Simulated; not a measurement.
# Graphene on MoSe2: bands of a van der Waals stack, part 2 of 3

Wanted: the spectral function of graphene on MoSe2 in each sheet's zone.

DFT, PBEsol, plane-wave PAW, default files, scalar-relativistic.

So far: Set-up; Relaxing the atoms; Unfolding onto the small cell.

**3. Unfolding onto the small cell (continued)**

This run's widths, added to any smearing of the DOS itself: Gaussian 0.35 eV, Lorentzian 0.1 eV plus 0.03 an eV of depth. Table of intensity by binding energy, zero at the Fermi level; values in % of the maximum within 13 eV:

```csv
binding energy (eV),21.2 eV,60 eV,400 eV,1486.7 eV,5414.7 eV
-1,1.04,0.967,1.10,1.01,0.401
0,4.05,4.46,2.85,2.40,0.844
1,53.1,34.7,72.9,58.7,16.4
2,79.0,49.9,81.4,81.5,30.7
3,76.7,58.6,73.4,69.0,24.6
4,86.1,68.6,76.8,76.5,30.7
5,70.1,68.3,49.9,48.7,19.9
6,84.7,82.9,59.7,58.1,23.3
7,51.2,78.0,13.4,7.99,3.25
8,31.1,53.1,9.75,4.47,1.83
9,23.3,43.2,9.34,4.22,1.86
10,21.4,43.2,10.8,5.11,2.50
11,9.94,36.0,12.0,6.74,4.05
12,-,38.1,17.4,13.9,11.1
13,-,44.2,77.1,106,106
14,-,46.0,52.7,64.8,63.5
15,-,43.6,27.3,22.9,19.2
16,-,39.3,18.9,9.83,5.23
17,-,36.9,17.9,8.16,3.40
18,-,35.1,18.2,7.89,2.87
19,-,29.6,16.9,7.24,2.48
20,-,6.56,3.85,1.86,0.823
21,-,2.24,1.33,0.767,0.438
```

Maxima picked by a test of local sharpness, so broad peaks and shoulders can be missing; peaks within 0.45 eV of a curve's cut are left out. Valence peaks, by row, the first 40 of 42 rows:

```csv
photon energy (eV),binding energy (eV),height (% of the maximum within 13 eV),main shell,its share (%)
21.2,9.95,21.55,C 2p,91.86
21.2,9,23.39,C 2p,92.76
21.2,5.6,100,C 2p,47.25
21.2,4.4,89.78,C 2p,41.65
21.2,3.65,95.16,C 2p,38.36
21.2,2.35,94.4,Se 4p,43.05
21.2,1.5,75.12,Mo 4d,41.96
60,16.8,37.67,C 2s,68.25
60,15.95,39.52,C 2s,63.91
60,14.9,44.22,C 2s,58.49
60,14.1,46.27,C 2s,52.84
60,13.15,44.96,C 2p,34.5
60,12.45,47.32,C 2p,54.1
60,11.3,40.43,C 2p,59.88
60,10,43.46,C 2p,71.57
60,9,43.36,C 2p,77.03
60,6.35,100,C 2p,89.94
60,5.55,88.85,C 2p,81.5
60,4.3,73.03,C 2p,79.38
60,3.6,73.34,C 2p,76.01
60,2.45,61.51,C 2p,70.26
400,16.85,18.18,C 2s,90.43
400,13.2,85.76,Se 4s,73.46
400,10,10.85,C 2s,71.03
400,9,9.365,C 2s,66.18
400,5.6,80.57,Mo 4d,44.88
400,4.4,81.63,Se 4p,43.89
400,3.65,89.99,Mo 4d,54.08
400,2.35,99.43,Mo 4d,52.26
400,1.35,100,Mo 4d,71.15
1487,13.2,119.7,Se 4s,88.72
1487,5.6,78.88,Se 4p,63.26
1487,4.45,84.12,Se 4p,59.75
1487,3.7,85.99,Se 4p,59.19
1487,2.35,97.67,Se 4p,60.46
1487,1.45,87.15,Mo 4d,50.02
5415,13.2,120.7,Se 4s,96.87
5415,5.65,30.95,Se 4p,71.87
5415,4.45,37.46,Se 4p,59.71
5415,3.75,31.83,Se 4p,71.66
```

From the Fermi level. Table of planar mean, electrostatic potential by z:

```csv
z (Å),"planar mean, electrostatic potential (eV)"
0.0,4.53
0.5,4.60
1.0,4.67
1.5,4.67
2.0,4.67
2.5,4.67
3.0,4.67
3.5,4.67
4.0,4.66
4.5,4.63
5.0,4.51
5.5,3.93
6.0,1.21
6.5,-4.25
7.0,-5.52
7.5,-6.03
8.0,-9.50
8.5,-17.4
9.0,-13.4
9.5,-6.40
10.0,-5.74
10.5,-5.00
11.0,-1.44
11.5,3.24
12.0,3.98
12.5,2.59
13.0,-5.84
13.5,-26.9
14.0,-14.1
14.5,1.05
15.0,3.82
15.5,4.29
16.0,4.37
16.5,4.39
17.0,4.39
17.5,4.39
18.0,4.39
18.5,4.39
19.0,4.39
19.5,4.39
20.0,4.45
```

The intensity has structure finer than the step of the table below, so its rows give means over 1 eV, whole bins alone (the curve runs from -21.3 to 1.43 eV). Peaks (eV: height): C K -6.4: 99.5, -5.5: 78.7; C K, E along x -6.4: 108; C K, E along y -6.4: 108; C K, E along z -5.5: 89.8, -4.8: 94.8, -2.5: 133, -1.0: 57.5; Se K-beta valence -3.5: 100.0.

Shapes are the site's partial DOS without matrix elements, which overweights lines from ligand s bands. Table of intensity by emission energy less the core level's binding energy, zero at the Fermi level; means over each step; 7 of 10 lines; values in % of the unpolarised maximum:

```csv
emission energy less the core level's binding energy (eV),C K,"C K, E along x","C K, E along y","C K, E along z",Se K-beta valence,"Se K-beta valence, E along x","Se K-beta valence, E along y"
-20,1.12,1.64,1.64,0.0927,1.20,1.18,1.18
-19,4.16,6.19,6.19,0.108,1.39,1.38,1.38
-18,8.50,12.7,12.7,0.127,1.65,1.63,1.63
-17,11.5,17.1,17.1,0.153,2.00,2.00,2.00
-16,13.6,20.4,20.4,0.195,2.56,2.58,2.58
-15,15.6,23.3,23.3,0.333,3.49,3.57,3.57
-14,15.3,22.7,22.7,0.680,4.65,4.81,4.81
-13,18.5,27.3,27.3,0.697,5.25,5.37,5.37
-12,23.6,35.2,35.2,0.510,5.49,5.55,5.55
-11,23.0,34.1,34.1,0.692,6.50,6.55,6.55
-10,28.8,42.6,42.6,1.12,8.67,8.76,8.76
-9,33.1,48.5,48.5,2.41,12.8,13.0,13.0
-8,45.5,58.3,58.3,19.8,21.2,21.9,21.9
-7,73.3,76.4,76.4,67.1,39.4,41.5,41.5
-6,80.5,82.3,82.3,76.9,67.8,70.7,70.7
-5,64.1,55.5,55.5,81.4,88.3,86.4,86.4
-4,58.4,42.3,42.3,90.4,98.4,93.7,93.7
-3,48.8,19.1,19.1,108,99.3,93.0,93.0
-2,36.5,1.80,1.80,106,89.5,80.9,80.9
-1,14.1,0.915,0.915,40.6,59.9,54.4,54.4
0,2.79,0.602,0.602,6.35,31.3,28.8,28.8
```

Broadened DOS, unweighted empty DOS against E, zero at the Fermi level; read off at these points:

E (eV), broadened DOS, unweighted empty DOS (states/eV/cell) and a bar:
```
    -0.93        0.0 
    -0.82        0.0 
    -0.72        0.0 
    -0.62        0.0 
    -0.53        0.0 
    -0.42        0.0 
    -0.33        0.0 
    -0.23        0.1 
    -0.12        0.1 
    -0.03        0.2 
     0.07        0.2 
     0.17        0.2 
     0.28        0.2 
     0.38        0.3 
     0.47        0.6 #
     0.57        1.2 ##
     0.68        2.3 ###
     0.78        4.1 ######
     0.88        6.5 ##########
     0.97        9.3 ##############
     1.07       12.1 ##################
     1.18       14.6 ######################
     1.27       16.6 #########################
     1.38       18.1 ###########################
     1.48       19.3 #############################
     1.57       20.0 ##############################
     1.68       20.2 ##############################
     1.77       19.6 #############################
     1.88       18.4 ###########################
     1.98       17.0 #########################
     2.08       15.5 #######################
     2.17       14.2 #####################
     2.27       13.1 ###################
     2.38       12.0 ##################
     2.48       10.8 ################
     2.58        9.4 ##############
     2.67        8.3 ############
```

The spectra weight each projected shell by its atomic cross section (Dirac–Hartree–Slater) and angular factor, for linear light with the analyser at 0° from the polarisation. Broadening, on top of any smearing of the DOS itself: a Gaussian of 0.35 eV and a Lorentzian of 0.1 eV plus 0.03 times the binding energy (full widths), Fermi edge at 300 K. Each atom is damped by exp[−depth/(λ cos θ)], θ = 0° from the normal, λ from the universal curve. Curves are cut 10 eV under the photon energy, above any shell that the free atom's threshold puts out of reach, or at the lower edge of the window: 11.2 eV at 21.2 eV, 21.3 eV at 60 eV, 21.3 eV at 400 eV, 21.3 eV at 1486.7 eV and 21.3 eV at 5414.7 eV. A star in tables and legends marks shells that hold the states left over by the projection (0.8 % of the filled ones), a stand-in for orbitals that the files don't project on. Dipole terms alone, which is rough above 3 keV; no background, satellites or final-state effects.

How the area divides among the shells (%):

```csv
shell,21.2 eV,60 eV,400 eV,1486.7 eV,5414.7 eV
Se 4s,0.0,2.4,15.6,28.5,56.7
Se 4p,27.8,1.0,24.1,36.7,29.5
Mo 5s,0.0,0.1,0.5,0.8,1.8
Mo 4d,19.3,8.1,34.2,24.2,7.0
C 2s,1.0,25.7,20.9,9.2,4.8
C 2p,51.8,62.8,4.7,0.4,0.1
```

Cross sections used, in Mb an electron:

```csv
shell,21.2 eV,60 eV,400 eV,1486.7 eV,5414.7 eV
Se 4s,-,0.091,0.0099,0.0011,8.1e-5
Se 4p,2.0,0.044,0.0076,6.9e-4,2.4e-5
Mo 5s,0.022,0.023,0.0020,2.2e-4,1.8e-5
Mo 4d,5.0,0.24,0.020,8.4e-4,1.1e-5
C 2s,0.58,0.38,0.0095,3.1e-4,6.8e-6
C 2p,2.7,0.33,0.0010,9.8e-6,5.9e-8
```

Regions along c: top from 11.9 to 20.4 Å, bottom from 0.1 to 11.9 Å.

States with weight above 0.08 nearest the zero at Γ of the zone, within the window kept, -6.0 to 3.6 eV (levels that the program groups as degenerate share a row):

```csv
E (eV),"weight, total","weight, top","weight, bottom"
-2.56,0.66,0.03,0.63
-2.55,0.12,0.00,0.12
-1.41,0.09,0.00,0.09
-1.31,0.09,0.00,0.09
-1.31,0.18,0.00,0.18
-0.99,0.57,0.02,0.55
1.31,0.70,0.00,0.70
1.31,0.35,0.00,0.35
1.73,0.22,0.00,0.22
1.73,0.11,0.00,0.11
```

The largest force component on a free atom is 0.075 eV/Å. The relaxation held a dispersion term that this run leaves out, so the two needn't agree; the term doesn't enter the levels. At the Fermi level the DOS is 0.77 states/eV a cell, a small value.

**4. Unfolding onto the lower sheet**

The supercell folds the bands of 4 small cells together. Projecting each state on the small cell's wave vectors undoes that and gives the initial-state part of what angle-resolved photoemission maps, without matrix elements.

Contents of input.yaml:

```yaml
crystal:
  lattice:
    - [6.540984503, 0.0, 0.0]
    - [-3.2704922515, 5.6646587453, 0.0]
    - [0.0, 0.0, 20.5755360056]
  atoms:
    - { symbol: C, position: [0.1905013207, 0.2381640296, 0.6601811891] }
    - { symbol: C, position: [0.3333333333, 0.6666666667, 0.6606974585] }
    - { symbol: C, position: [0.4761879748, 0.0952671153, 0.6605140508] }
    - { symbol: C, position: [0.6190791405, 0.5238120252, 0.6605140508] }
    - { symbol: C, position: [0.7618359704, 0.9523372911, 0.6601811891] }
    - { symbol: C, position: [0.9047328847, 0.3809208595, 0.6605140508] }
    - { symbol: C, position: [0.0476627089, 0.8094986793, 0.6601811891] }
    - { symbol: C, position: [0.2381596543, 0.0476936937, 0.6601644656] }
[... 14 atom lines left out ...]
    - { symbol: Se, position: [0.0, 0.0, 0.3373041425] }
    - { symbol: Se, position: [0.0001058754, 0.5001187745, 0.3372852732] }
    - { symbol: Se, position: [0.5000128991, -0.0001058754, 0.3372852732] }
    - { symbol: Se, position: [0.4998812255, 0.4999871009, 0.3372852732] }
kpoints:
  mp_grid: { grid: [6, 6, 1] }
scf:
  occupations: { method: fermi_dirac, width: 0.05 }
  n_extra_bands: 20
hamiltonian:
  xc: pbesol
  pseudopotentials: { kind: paw }
output:
  forces: true
  write_potential: true
  volumetric_format: []
  eigenstates:
    kpoints:
      - [-0.33333333, -0.33333333, 0.0]
      - [-0.375, -0.375, 0.0]
      - [-0.41666667, -0.41666667, 0.0]
      - [-0.45833333, -0.45833333, 0.0]
      - [0.5, 0.5, 0.0]
      - [0.45833333, 0.45833333, 0.0]
      # [... 29 more points ...]
      - [-0.25, 0.5, 0.0]
      - [-0.29166667, -0.41666667, 0.0]
    e_range: [-6.0, 4.0]
    unfold:
      supercell_matrix: [[2, 0, 0], [0, 2, 0], [0, 0, 1]]
      layers: { axis: 3, edges: [0.007075, 0.579533, 0.990906] }
efield:
  axis: 3
  dipole_correction: true
```

Launch:

```bash
dft run input.yaml --threads 4 --pin off --max-ram 14336MiB --backend cpu --events-out ev --progress --plain --runs-dir out
```

Wall time 5 min (4 threads of Arm Neoverse V1, shared host); peak memory 3.9 GiB; 19 min of CPU time.

A(k,E), total over k along the path and E. Zero: Fermi level.

Values in eV⁻¹, 12 rows by 16 columns, each cell a mean:
```
0.2 0.2 1.0 1.3 1.7 0.4 0.6 0.8 0.6 1.2 1.2 2.3 2.5 2.1 0.7 0.2
1.7 1.5 0.6 1.0 0.5 3.2 4.7 4.4 2.4 0.5 1.6 0.8 0.2 1.2 2.1 1.7
1.2 1.8 2.9 2.5 3.3 2.2 0.2 0.8 3.2 3.5 2.5 2.2 2.2 2.2 1.2 1.1
1.3 1.0 1.2 1.3 1.0 0.1 0.0 0.1 0.2 1.0 0.6 0.3 0.3 0.3 1.0 1.3
0.2 0.1 0.1 0.6 0.1 0.0 0.0 0.0 0.1 0.1 0.1 0.0 0.0 0.0 0.1 0.2
1.2 0.9 0.6 0.3 0.2 0.8 1.0 1.0 0.4 0.1 0.1 0.1 0.2 0.9 1.2 1.3
0.1 1.0 1.7 2.3 2.3 1.7 1.8 1.6 2.2 1.8 2.5 2.5 2.3 0.6 0.2 0.1
1.5 1.7 1.5 1.2 1.4 1.8 1.8 1.6 2.3 2.6 1.9 1.5 1.2 2.1 1.4 1.2
2.4 0.8 1.3 0.8 1.4 2.9 3.0 3.4 1.6 1.0 1.3 2.1 1.4 1.2 2.0 2.9
2.0 3.0 1.6 1.7 2.2 0.7 0.3 0.2 1.6 1.5 0.7 1.1 2.9 3.4 3.5 2.1
3.4 2.5 2.4 2.3 0.4 0.1 0.1 0.1 0.2 1.7 2.5 1.8 1.5 1.3 1.5 3.0
1.9 2.4 2.1 1.3 1.7 0.4 0.0 0.0 1.0 1.6 1.6 1.8 1.2 1.1 1.5 1.9
```
Columns: k along the path (Å⁻¹) from 0 to 3.03; rows upwards: E (eV) from -5.7 to 3.53.

A(k,E), top over k along the path and E. Zero: Fermi level.

Ten even steps from '_' (0.00 eV⁻¹) to '@' (3.06 eV⁻¹), each cell a mean:
```
________________::..__::..::::____________..::..::__________
______________--..____..____::..__________::____..__________
..__________==..____..______..::________::______....______..
__..____..--..____....________..::____::__________::..______
____..::::..____..::__________....--::..____________::..____
________________..______________..::::..____________________
______________....__________________________________________
______________::____________________________________________
____________--______________________________________________
__________::________________________________________________
________....________________________________________________
______..::__________________________....____________________
____::::__________________________......::__________________
__::--::..______________________________....________..::::..
**++::......____________________________......____......--++
##::______________________________________--====--..__..++%%
..--____________________________________::--++..--**%%##--..
__....__________________..____________::..____@@%%%%++--..__
__::--..____________________________........--..____....::..
%%++++**--::::..__________________..::..__....________..::##
::::__..::____::--______________..::..____::__________--==::
__::++==::..____..--__________..==....__--..________::..::__
```
Columns: k along the path (Å⁻¹) from 0 to 3.03; rows upwards: E (eV) from -5.7 to 3.53.

(Part 2 of 3 ends here.)

[Logs are printed without paths, hosts, clocks, repeated set-up lines and the standing remarks that a program may print on its own settings, such as how far it seeks lower states.]

[Hosts, paths, dates, database ids (printed as entryN), source tags and the programs' standing remarks are cut or masked in the printed files.]

[Maps of the electrostatic potential energy from the program leave out the sawtooth potential of an applied field or a dipole correction, so their vacuum need not be flat; work functions include it.]
